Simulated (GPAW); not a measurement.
# Screening of a field by alpha-Ga2Se3 ferroelectric layer monolayer, part 2 of 2

Wanted: the out-of-plane polarisability of alpha-Ga2Se3 ferroelectric layer monolayer.

GPAW 26.7.0; GPAW, PAW setups; layer in a repeated cell with vacuum, relaxation of atoms and in-plane cell (the session's first sound run).

So far, dipole along the normal (e·Å): step 2 (relaxing the atoms) -0.135; step 3 (plane waves, PBE) -0.0808; step 4 (field on) -0.197; step 5 (In a field) -0.139.

## (7) Field on

Level of this step: GPAW, PAW setups; slab in vacuum (GPAW).

File run.py:

```python
import json
import numpy as np
from ase import Atoms
from gpaw import GPAW, PW
from gpaw.external import ConstantElectricField

slab = Atoms(
    ['Se', 'Ga', 'Se', 'Ga', 'Se'],
    positions=[
        [0.00000, 0.00000, 7.00000],
        [0.00000, 2.21846, 8.15283],
        [0.00000, 2.21846, 10.52632],
        [1.92124, 1.10922, 12.11846],
        [-0.00000, 0.00000, 13.37300]],
    cell=[[3.84247, 0.0, 0.0], [-1.92124, 3.32768, 0.0], [0.0, 0.0, 20.373]],
    pbc=[True, True, False])

slab.calc = GPAW(mode=PW(400), xc='PBE', kpts={'size': (9, 9, 1), 'gamma': True},
                 occupations={'name': 'fermi-dirac', 'width': 0.05}, nbands='200%',
                 convergence={'density': 1e-05}, maxiter=200,
                 poissonsolver={'dipolelayer': 'xy'},
                 external=ConstantElectricField(0.05, [0, 0, 1]),
                 symmetry={'tolerance': 1e-3}, txt='slab.txt')
result = {}
energy = slab.get_potential_energy()
fermi = slab.calc.get_fermi_level()
v = slab.calc.get_electrostatic_potential().mean((0, 1)) - fermi
n = slab.calc.get_pseudo_density().mean((0, 1))
L = slab.cell[2, 2]
z = np.arange(len(v)) * L / len(v)
low, high = slab.positions[:, 2].min(), slab.positions[:, 2].max()
below, above = np.interp([low - 4.8, high + 4.8], z, v)
slopes = [np.interp(x, z, np.gradient(v, z)) for x in (low - 4.8, high + 4.8)]
eps = np.array([[slab.calc.get_eigenvalues(k, s) for k in range(len(slab.calc.get_ibz_k_points()))]
                for s in range(slab.calc.get_number_of_spins())]) - fermi
top, bottom = eps[eps < 0].max(), eps[eps > 0].min()
dipole = slab.get_dipole_moment()[2]
print(f'energy {energy:.4f} eV, Fermi level {fermi:.4f} eV, dipole {dipole:.5f} e A')
print(f'potential 4.8 A off the faces, from the Fermi level: lower {below:.4f} eV, upper {above:.4f} eV')
print(f'slope of the potential there: lower {slopes[0]:.5f}, upper {slopes[1]:.5f} eV/A')
print(f'nearest levels on the mesh: {top:.4f} and {bottom:.4f} eV')
print('magnetic moment', round(slab.get_magnetic_moment(), 3))
result.update(energy=energy, fermi=fermi, dipole=dipole, below=below, above=above, slopes=slopes, edges=[top, bottom],
              z=z.tolist(), v=v.tolist(), n=n.tolist(), positions=slab.positions.tolist(),
              forces=slab.get_forces(apply_constraint=False).tolist(), moments=slab.get_magnetic_moments().tolist())
json.dump(result, open('result.json', 'w'))
```

Launch:

```bash
OMP_NUM_THREADS=1 OPENBLAS_NUM_THREADS=1 python run.py
```

The log of the run:

```text
energy -18.8442 eV, Fermi level -0.3782 eV, dipole -0.05167 e A
potential 4.8 A off the faces, from the Fermi level: lower 4.6343 eV, upper 5.3656 eV
slope of the potential there: lower -0.00005, upper 0.00004 eV/A
nearest levels on the mesh: -0.5238 and 0.4038 eV
magnetic moment 0.0
```

Wall time 59 s (1 thread of Intel Xeon Platinum 8375C at 2.90GHz (Ice Lake), shared host); peak memory 0.3 GiB.

The electrostatic potential energy of an electron (without an applied field's), less the Fermi level, planar mean by z:

z (Å), electrostatic potential energy of an electron (without an applied field's), less the Fermi level, planar mean (eV) and a bar from the least value:
```
      0.0        5.0 #############################
      0.5        4.6 #############################
      1.0        4.6 #############################
      1.5        4.6 #############################
      2.0        4.6 #############################
      2.5        4.6 #############################
      3.0        4.6 #############################
      3.5        4.6 #############################
      4.0        4.6 #############################
      4.5        4.6 #############################
      5.0        4.5 #############################
      5.5        4.1 ############################
      6.0        2.4 ##########################
      6.5       -4.3 ################
      7.0      -15.7 
      7.5       -9.0 ##########
      8.0       -9.5 #########
      8.5       -5.8 ##############
      9.0        0.6 #######################
      9.5        2.1 #########################
     10.0       -2.9 ##################
     10.5      -13.5 ###
     11.0       -5.2 ###############
     11.5       -2.9 ##################
     12.0       -8.3 ###########
     12.5       -6.6 #############
     13.0       -9.1 #########
     13.5      -13.0 ####
     14.0       -0.9 #####################
     14.5        3.9 ############################
     15.0        5.0 ##############################
     15.5        5.3 ##############################
     16.0        5.3 ##############################
     16.5        5.4 ##############################
     17.0        5.4 ##############################
     17.5        5.4 ##############################
     18.0        5.4 ##############################
     18.5        5.4 ##############################
     19.0        5.4 ##############################
     19.5        5.4 ##############################
     20.0        5.3 ##############################
```

## (8) Field on

run.py, as its differences from that of step 7:

```diff
@@ -21,3 +21,3 @@
                  poissonsolver={'dipolelayer': 'xy'},
-                 external=ConstantElectricField(0.05, [0, 0, 1]),
+                 external=ConstantElectricField(0.1, [0, 0, 1]),
                  symmetry={'tolerance': 1e-3}, txt='slab.txt')
```

The log of the run:

```text
energy -18.8423 eV, Fermi level -0.3796 eV, dipole -0.02255 e A
potential 4.8 A off the faces, from the Fermi level: lower 4.8417 eV, upper 5.1609 eV
slope of the potential there: lower -0.00007, upper 0.00002 eV/A
nearest levels on the mesh: -0.5174 and 0.3972 eV
magnetic moment 0.0
```

Run time: 62 s. Hardware: 1 thread; peak memory 0.3 GiB.

The dipole is now -0.0225 e Å, against -0.081 in the run without a field.

## (9) Field on

run.py, as its differences from that of step 8:

```diff
@@ -21,3 +21,3 @@
                  poissonsolver={'dipolelayer': 'xy'},
-                 external=ConstantElectricField(0.1, [0, 0, 1]),
+                 external=ConstantElectricField(0.2, [0, 0, 1]),
                  symmetry={'tolerance': 1e-3}, txt='slab.txt')
```

The log of the run:

```text
energy -18.8430 eV, Fermi level -0.3832 eV, dipole 0.03572 e A
potential 4.8 A off the faces, from the Fermi level: lower 5.2581 eV, upper 4.7526 eV
slope of the potential there: lower -0.00011, upper 0.00000 eV/A
nearest levels on the mesh: -0.5041 and 0.3838 eV
magnetic moment 0.0
```

It took 59 s on 1 thread; peak memory 0.3 GiB.

The dipole is now 0.0357 e Å, against -0.081 in the run without a field.

## (10) Field on

run.py, as its differences from that of step 9:

```diff
@@ -21,3 +21,3 @@
                  poissonsolver={'dipolelayer': 'xy'},
-                 external=ConstantElectricField(0.2, [0, 0, 1]),
+                 external=ConstantElectricField(0.3, [0, 0, 1]),
                  symmetry={'tolerance': 1e-3}, txt='slab.txt')
```

The log of the run:

```text
energy -18.8495 eV, Fermi level -0.3878 eV, dipole 0.09405 e A
potential 4.8 A off the faces, from the Fermi level: lower 5.6767 eV, upper 4.3455 eV
slope of the potential there: lower -0.00015, upper -0.00002 eV/A
nearest levels on the mesh: -0.4905 and 0.3701 eV
magnetic moment 0.0
```

Wall time 72 s (1 thread); peak memory 0.3 GiB.

The dipole is now 0.0941 e Å, against -0.081 in the run without a field.

## (11) The series

The members are put on one axis.

This step: induced dipole against applied field (GPAW 26.7.0).

Table of dipole along the normal by field:

```csv
field (V/Å),dipole along the normal (e·Å)
-0.200,-0.197
-0.100,-0.139
-0.050,-0.110
0.000,-0.0808
0.050,-0.0517
0.100,-0.0225
0.200,0.0357
0.300,0.0941
```

## (12) A changed run

One more run, with changed settings.

This step: GPAW, PAW setups; slab in vacuum (GPAW 26.7.0).

run.py, as its differences from that of step 10:

```diff
@@ -4,3 +4,2 @@
 from gpaw import GPAW, PW
-from gpaw.external import ConstantElectricField
 
@@ -18,6 +17,5 @@
 slab.calc = GPAW(mode=PW(400), xc='PBE', kpts={'size': (9, 9, 1), 'gamma': True},
-                 occupations={'name': 'fermi-dirac', 'width': 0.05}, nbands='200%',
-                 convergence={'density': 1e-05}, maxiter=200,
+                 occupations={'name': 'fermi-dirac', 'width': 1.0}, nbands='200%',
+                 convergence={'density': 1e-05}, maxiter=100,
                  poissonsolver={'dipolelayer': 'xy'},
-                 external=ConstantElectricField(0.3, [0, 0, 1]),
                  symmetry={'tolerance': 1e-3}, txt='slab.txt')
```

The log of the run:

```text
energy -18.0918 eV, Fermi level -0.3407 eV, dipole -0.01681 e A
potential 4.8 A off the faces, from the Fermi level: lower 5.0430 eV, upper 5.2858 eV
slope of the potential there: lower -0.04110, upper 0.03367 eV/A
nearest levels on the mesh: -1.1098 and 0.3452 eV
magnetic moment 0.0
```

Run time: 29 s. Hardware: 1 thread; peak memory 0.21 GiB.

The run finished. A setting was moved off its sound value on purpose, so it serves as a test and not as the result.

The fault put into the input: a smearing of electronvolts (width = 1.0).

The two runs compared:

```csv
quantity,this run,sound run,difference
dipole along the normal (e·Å),-0.016813,-0.080845,0.0640
```

One result that differs is the dipole along the normal, -0.0168 e·Å against -0.0808 e·Å.

## (13) What came out

```
work function, upper and lower face (Fermi level placed in the gap by the smearing) : 5.571 and 4.427 eV
ionisation energy from the upper face (highest filled level on the mesh)            : 6.10 eV
electron affinity from the upper face (lowest empty Kohn-Sham level on the mesh)    : 5.16 eV
dipole along the normal                                                             : -0.0808 e Å
induced dipole per field                                                            : 0.582 e Å per V/Å
out-of-plane polarisability per area, α/(ε0 A)                                      : 8.24 Å
```

The field induces 0.582 e Å per V/Å, a polarisable thickness α/(ε0 A) of 8.24 Å beside 6.37 Å between the outermost nuclei. A perfect conductor would give the distance between its two image planes; a dielectric of thickness t gives t(1 - 1/ε). The two faces differ by 1.1 eV, the step that the slab's dipole makes (e p/(ε0 A) gives 1.1 eV), so the dipole layer is needed. The levels nearest the Fermi level on the mesh lie 0.941 eV apart, so the slab is gapped there: the smearing puts the Fermi level inside the gap, and from either face the ionisation energy is the work function plus 0.53 eV. Both are Kohn-Sham levels on the mesh, and semilocal gaps are too small, so the affinity tends to come out too large and the ionisation energy too small. The induced dipole is linear in the field over this range. The relaxation of atoms and cell ran in a fully periodic cell without the dipole layer, so the atoms of this polar layer felt a small spurious field. The layer's cell and atoms come from the relaxation; spin-orbit coupling and temperature are left out.

[Logs are printed without paths, hosts, clocks, repeated set-up lines and the standing remarks that a program may print on its own settings, such as how far it seeks lower states.]

[Hosts, paths, dates, database ids (printed as entryN), source tags and the programs' standing remarks are cut or masked in the printed files.]
